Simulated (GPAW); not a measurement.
# Co3 Ru7 Co3 0001: which magnetic order is lowest

Wanted: the moments of Co3 Ru7 Co3 0001 and the energy of each order that was tried.

Calculated with GPAW 26.7.0; PBE; plane waves with GPAW's PAW setups, scalar-relativistic.

### Step 1. The structure

The cell holds 13 atoms: 6 Co and 7 Ru. Its edges and angles: a = 2.706 Å, b = 2.706 Å, c = 35.764 Å, α = 90.0°, β = 90.0°, γ = 120.0°. ideal sites on the substrate's mesh, layer spacings from atomic volumes, unrelaxed, 12 A of vacuum. Vacuum lies along c.

### Step 2. Order 1, typed as ferro ++++++

The parallel start comes first: it fits the smallest cell, keeps the most symmetry and shows whether parallel moments form.

File order1.py:

```python
import json
import numpy as np
from ase import Atoms
from ase.parallel import paropen, parprint
from gpaw import GPAW

atoms = Atoms(['Co', 'Co', 'Co', 'Ru', 'Ru', 'Ru', 'Ru', 'Ru', 'Ru', 'Ru', 'Co', 'Co', 'Co'],
    cell=[[2.706, 0.0, 0.0],
         [-1.353, 2.343465, 0.0],
         [0.0, 0.0, 35.7644]],
    scaled_positions=[[0.0, 0.0, 0.167765],
         [0.333333, 0.666667, 0.216707],
         [0.0, 0.0, 0.265649],
         [0.333333, 0.666667, 0.320103],
         [0.0, 0.0, 0.380069],
         [0.333333, 0.666667, 0.440034],
         [0.0, 0.0, 0.5],
         [0.333333, 0.666667, 0.559966],
         [0.0, 0.0, 0.619931],
         [0.333333, 0.666667, 0.679897],
         [0.0, 0.0, 0.734351],
         [0.333333, 0.666667, 0.783293],
         [0.0, 0.0, 0.832235]],
    pbc=True,
    magmoms=[1.8, 1.8, 1.8, 0.0, 0.0, 0.0, 0.0, 0.0, 0.0, 0.0, 1.8, 1.8, 1.8])
atoms.calc = GPAW(mode={'name': 'pw', 'ecut': 450},
    xc='PBE',
    kpts={'size': (20, 20, 1), 'gamma': True},
    occupations={'name': 'fermi-dirac', 'width': 0.05},
    convergence={'density': 1e-05, 'energy': 1e-05},
    maxiter=250,
    mixer={'name': 'pulay', 'beta': 0.03, 'nmaxold': 8, 'weight': 100},
    symmetry={'tolerance': 1e-4},
    txt='order1.txt')
e = atoms.get_potential_energy(force_consistent=True)
res = {'free_energy': e, 'energy_sigma0': atoms.get_potential_energy(), 'fermi_energy': atoms.calc.get_fermi_level()}
res['moments'] = atoms.get_magnetic_moments().tolist()
res['total'] = atoms.get_magnetic_moment()
parprint('site moments (muB):', np.round(res['moments'], 3))
parprint(f"total moment: {res['total']:.3f} muB")
parprint(f'free energy: {e:.6f} eV')
atoms.calc.write('order1.gpw')
with paropen('results.json', 'w') as f:
    json.dump(res, f)
```

On the command line:

```sh
$ OMP_NUM_THREADS=1 mpirun -n 4 gpaw python order1.py > order1.log
```

Numbers of over 12 decimals in the logs are rounded to 6 here.

Output:

```text
site moments (muB): [ 1.827  1.719  1.339 -0.013 -0.04   0.004 -0.009  0.004 -0.04  -0.013
  1.339  1.719  1.827]
total moment: 9.410 muB
free energy: -111.513659 eV

--- order1.txt ---
Input parameters:
  mode=PW(ecut=450),
  convergence={'density': 1e-05, 'energy': 1e-05},
  kpts=MonkhorstPack(size=(20, 20, 1), gamma=True),
  maxiter=250,
  mixer=Pulay(name='pulay', nmaxold=8, beta=0.03, weight=100, sigma=0.015, g_ss=None),
  occupations=Occupations(name='fermi-dirac', width=0.05),
  symmetry=Symmetry(tolerance=0.0001),
  xc=XC(name='PBE')

Diagonalizing LCAO Hamiltonian
Converting LCAO to pw mode

       Co

        Co

       Co
        Ru

       Ru
        Ru

       Ru

        Ru

       Ru

        Ru

       Co
        Co

       Co

Atoms  # Å, Bohr magnetons
|    | symbol |         x |        y |         z |    initial magnetic moments |
|----|--------|-----------|----------|-----------|-----------------------------|
|  0 |     Co |  0.000000 | 0.000000 |  6.000015 | ( 0.0000,  0.0000,  1.8000) |
|  1 |     Co | -0.000001 | 1.562311 |  7.750396 | ( 0.0000,  0.0000,  1.8000) |
|  2 |     Co |  0.000000 | 0.000000 |  9.500777 | ( 0.0000,  0.0000,  1.8000) |
|  3 |     Ru | -0.000001 | 1.562311 | 11.448292 | ( 0.0000,  0.0000,  0.0000) |
|  4 |     Ru |  0.000000 | 0.000000 | 13.592940 | ( 0.0000,  0.0000,  0.0000) |
|  5 |     Ru | -0.000001 | 1.562311 | 15.737552 | ( 0.0000,  0.0000,  0.0000) |
|  6 |     Ru |  0.000000 | 0.000000 | 17.882200 | ( 0.0000,  0.0000,  0.0000) |
|  7 |     Ru | -0.000001 | 1.562311 | 20.026848 | ( 0.0000,  0.0000,  0.0000) |
|  8 |     Ru |  0.000000 | 0.000000 | 22.171460 | ( 0.0000,  0.0000,  0.0000) |
|  9 |     Ru | -0.000001 | 1.562311 | 24.316108 | ( 0.0000,  0.0000,  0.0000) |
| 10 |     Co |  0.000000 | 0.000000 | 26.263623 | ( 0.0000,  0.0000,  1.8000) |
| 11 |     Co | -0.000001 | 1.562311 | 28.014004 | ( 0.0000,  0.0000,  1.8000) |
| 12 |     Co |  0.000000 | 0.000000 | 29.764385 | ( 0.0000,  0.0000,  1.8000) |

Unit cell  # Å
| periodic |         x |        y |         z |   lengths |     angles |
|----------|-----------|----------|-----------|-----------|------------|
|      yes |  2.706000 | 0.000000 |  0.000000 |  2.706000 |  90.000000 |
|      yes | -1.353000 | 2.343465 |  0.000000 |  2.706000 |  90.000000 |
|      yes |  0.000000 | 0.000000 | 35.764400 | 35.764400 | 119.999997 |

Number of symmetries: 12

BZ-sampling:
  Number of BZ points: 400
  Number of IBZ points: 44

  Monkhorst-Pack size: [20, 20, 1]
  Monkhorst-Pack shift: [0.025, 0.025, 0.0]

K-points  # in reciprocal-cell coordinates
|     |                                coordinates |     weight |
|-----|--------------------------------------------|------------|
|   0 | ( -0.00000000,  -0.00000000,   0.00000000) | 0.00250000 |
|   1 | (  0.05000000,  -0.00000000,   0.00000000) | 0.01500000 |
|   2 | (  0.10000000,  -0.05000000,   0.00000000) | 0.01500000 |
|   3 | (  0.10000000,  -0.00000000,   0.00000000) | 0.01500000 |
|   4 | (  0.15000000,  -0.05000000,   0.00000000) | 0.03000000 |
|   5 | (  0.15000000,  -0.00000000,   0.00000000) | 0.01500000 |
|   6 | (  0.20000000,  -0.10000000,   0.00000000) | 0.01500000 |
|   7 | (  0.20000000,  -0.05000000,   0.00000000) | 0.03000000 |
|   8 | (  0.20000000,  -0.00000000,   0.00000000) | 0.01500000 |
|   9 | (  0.25000000,  -0.10000000,   0.00000000) | 0.03000000 |
| ... |                                            |            |
|  43 | (  0.50000000,   0.50000000,   0.00000000) | 0.00750000 |

Plane wave coefficients: 4965
Cutoff: 450.000000 eV

Spin-components: 2 (collinear spins)
Bands:           111
Projectors:      78
Spin-degeneracy: 1
Datatype:        complex128

Parallelization:
  kpt:    4
  domain: 1
  band:   1

Density:
  Valence electrons: 166.0
  Components: 2
  Grid points: [ 14  14 175]
  Charge: 0.0  # |e|

Potential:
  Grid points: [ 14  14 175]

species:
  Co:
    name:    Cobalt
    Z:       27.0
    valence: 9
    core:    18
    charge:  0.0  # [|e|]
    compensation charges:
      type: gauss
      rc: 0.32  # [Å]
      lmax: 2
    cutoffs:
      filter: 1.87  # [Å]
      core: 2.55  # [Å]
    projectors
    | kind |    occ | energy [eV] | rcut [Å] |
    |------|--------|-------------|----------|
    |   4s |  2.000 |      -5.469 |    1.005 |
    |   4p |  0.000 |      -1.277 |    1.058 |
    |   3d |  7.000 |      -8.205 |    1.005 |
    |    s |        |      21.742 |    1.005 |
    |    p |        |      25.934 |    1.058 |
    |    d |        |      19.007 |    1.005 |

    Using partial waves for Co as LCAO basis

  Ru:
    name:    Ruthenium
    Z:       44.0
    valence: 16
    core:    28
    charge:  0.0  # [|e|]
    compensation charges:
      type: gauss
      rc: 0.39  # [Å]
      lmax: 2
    cutoffs:
      filter: 2.16  # [Å]
      core: 1.30  # [Å]
    projectors
    | kind |    occ | energy [eV] | rcut [Å] |
    |------|--------|-------------|----------|
    |   4s |  2.000 |     -76.316 |    1.281 |
    |   5s |  1.000 |      -4.236 |    1.281 |
    |   4p |  6.000 |     -46.423 |    1.286 |
    |   5p |  0.000 |      -0.913 |    1.286 |
    |   4d |  7.000 |      -5.203 |    1.254 |
    |    d |        |      22.008 |    1.254 |

    Using partial waves for Ru as LCAO basis

Reference energy: -1090132.134315  # eV

eigensolver:
  PPCG
  Converge bands: occupied
  niter=2

density mixing:
  Pulay-Mixer
  Linear mixing parameters: 0.03
  Old densities: 8
  Fourier metric: weight=100, sigma=0.015

occupation numbers:
  Fermi-Dirac:
    width: 0.0500  # eV

poisson solver:
  ecut: 3600.000000  # eV

xc functional:
  name: PBE with 2 nearest neighbor stencil

convergence criteria:
- Maximum integral of absolute [dens]ity change: 1e-05 electrons / valence electron
- Maximum [total energy] change in last 3 cyles: 1e-05 eV / valence electron
- Maximum integral of absolute [eigenst]ate change: 4e-08 eV^2 / valence electron
maximum number of iterations: 250

SCF iterations
|iter     |      energy | eigst |  dens |  magmom |
|---------|-------------|-------|-------|---------|
|iter:   1|       0s | -138.833503 | +0.32 |       | +10.8160|
|iter:   2|      26s | -656.971169 | +0.95 | -0.65 | +10.5344|
|iter:   3|      52s | -134.169520 | +0.29 | -0.34 | +10.4661|
|iter:   4|      78s | -116.597480 | -0.12 | -0.77 | +10.4872|
|iter:   5|     104s | -115.670826 | -1.41 | -1.09 | +10.4197|
|iter:   6|     130s | -114.695784 | -2.22 | -1.13 | +10.3400|
|iter:   7|     156s | -112.543769 | -1.61 | -1.16 | +10.0884|
|iter:   8|     182s | -111.992407 | -1.83 | -1.34 |  +9.9377|
|iter:   9|     208s | -111.569387 | -2.33 | -1.43 |  +9.8426|
|iter:  10|     234s | -111.724868 | -2.14 | -1.54 |  +9.6665|
[... 32 iterations left out ...]
|iter:  43|    1030s | -111.457316c| -7.97c| -4.30 |  +9.4098|
|iter:  44|    1043s | -111.457318c| -8.11c| -4.35 |  +9.4097|
|iter:  45|    1055s | -111.457322c| -7.64c| -4.41 |  +9.4099|
|iter:  46|    1067s | -111.457320c| -7.89c| -4.58 |  +9.4098|
|iter:  47|    1080s | -111.457321c| -7.70c| -4.59 |  +9.4100|
|iter:  48|    1092s | -111.457320c| -8.12c| -4.75 |  +9.4102|
|iter:  49|    1104s | -111.457321c| -8.48c| -4.82 |  +9.4102|
|iter:  50|    1117s | -111.457321c| -8.56c| -4.87 |  +9.4101|
|iter:  51|    1129s | -111.457322c| -8.81c| -4.93 |  +9.4098|
|iter:  52|    1141s | -111.457322c| -9.13c| -5.02c|  +9.4098|

Converged in 52 steps
Energy contributions relative to reference atoms: (reference = -1090132.134315)

Energy contributions:
  Kinetic:          36.492526
  Coulomb:         -52.900816
  Zero:              0.199440
  External:          0.000000
  Xc:              -95.192134
  Entropy:          -0.112674
  Spinorbit:         0.000000
  ----------------------------
  Free energy:    -111.513659
  Extrapolated:   -111.457322

dipole moment: (-45.626051, -40.150929, -0.000108)  # |e|*Ang

Total magnetic moment: (0.000000, 0.000000, 9.409785)

Local magnetic moments
|        x |        y |         z |
|----------|----------|-----------|
| 0.000000 | 0.000000 |  1.827068 |  # Co   0
| 0.000000 | 0.000000 |  1.719212 |  # Co   1
| 0.000000 | 0.000000 |  1.339406 |  # Co   2
| 0.000000 | 0.000000 | -0.012741 |  # Ru   3
| 0.000000 | 0.000000 | -0.040396 |  # Ru   4
| 0.000000 | 0.000000 |  0.004417 |  # Ru   5
| 0.000000 | 0.000000 | -0.009314 |  # Ru   6
| 0.000000 | 0.000000 |  0.004417 |  # Ru   7
| 0.000000 | 0.000000 | -0.040396 |  # Ru   8
| 0.000000 | 0.000000 | -0.012741 |  # Ru   9
| 0.000000 | 0.000000 |  1.339406 |  # Co  10
| 0.000000 | 0.000000 |  1.719212 |  # Co  11
| 0.000000 | 0.000000 |  1.827068 |  # Co  12

Fermi level: 7.441
Eigenvalues  # (at kpt = [-0.000, -0.000, 0.000])
| band index |      eig [eV] | occ [0-1] |      eig [eV] | occ [0-1] |
|------------|---------------|-----------|---------------|-----------|
|          0 |       -65.697 |     1.000 |       -65.704 |     1.000 |
|        ... |               |           |               |           |
|         82 |         6.274 |     1.000 |         7.238 |     0.983 |
|         83 |         6.274 |     1.000 |         7.325 |     0.911 |
|         84 |         6.468 |     1.000 |         7.409 |     0.651 |
|         85 |         6.471 |     1.000 |         7.538 |     0.124 |
|         86 |         6.471 |     1.000 |         7.590 |     0.048 |
|         87 |         6.690 |     1.000 |         7.590 |     0.048 |
|         88 |         6.690 |     1.000 |         7.888 |     0.000 |
|         89 |         6.761 |     1.000 |         7.888 |     0.000 |
|         90 |         6.761 |     1.000 |         8.068 |     0.000 |
|         91 |         7.022 |     1.000 |         8.068 |     0.000 |
|         92 |         7.022 |     1.000 |         8.117 |     0.000 |
|         93 |         7.166 |     0.996 |         8.268 |     0.000 |
|         94 |         7.519 |     0.173 |         8.268 |     0.000 |
|         95 |         7.519 |     0.173 |         8.418 |     0.000 |
|         96 |         7.989 |     0.000 |         8.418 |     0.000 |
|        ... |               |           |               |           |
|        110 |        16.345 |     0.000 |        16.586 |     0.000 |

No gap
No difference between direct/indirect transitions
```

Wall time 20 min (4 MPI ranks of Arm Neoverse V1, shared host); peak memory 1.9 GiB.

Spin moment in the augmentation sphere by atom:

```tsv
atom	spin moment in the augmentation sphere (μB)
Co1	1.83
Co2	1.72
Co3	1.34
Ru4	-0.01
Ru5	-0.04
Ru6	0.00
Ru7	-0.01
Ru8	0.00
Ru9	-0.04
Ru10	-0.01
Co11	1.34
Co12	1.72
Co13	1.83
```

Read from the output:

| Item | Value |
| --- | --- |
| magnetization | 9.410 μB |
| final state | ferromagnetic |

After 52 cycles the largest moment stands at 1.83 μB.

(Part 1 of 2 ends here.)

[Logs and program files are shortened in this print: banners, set-up blocks, solver, clock and traceback lines can be left out without a mark of their own.]

[Logs are printed without paths, hosts, clocks, repeated set-up lines and the standing remarks that a program may print on its own settings, such as how far it seeks lower states.]

[Hosts, paths, dates, database ids (printed as entryN), source tags and the programs' standing remarks are cut or masked in the printed files.]

[Where a cell is said to come from a database of computed structures, the database is the Materials Project.]
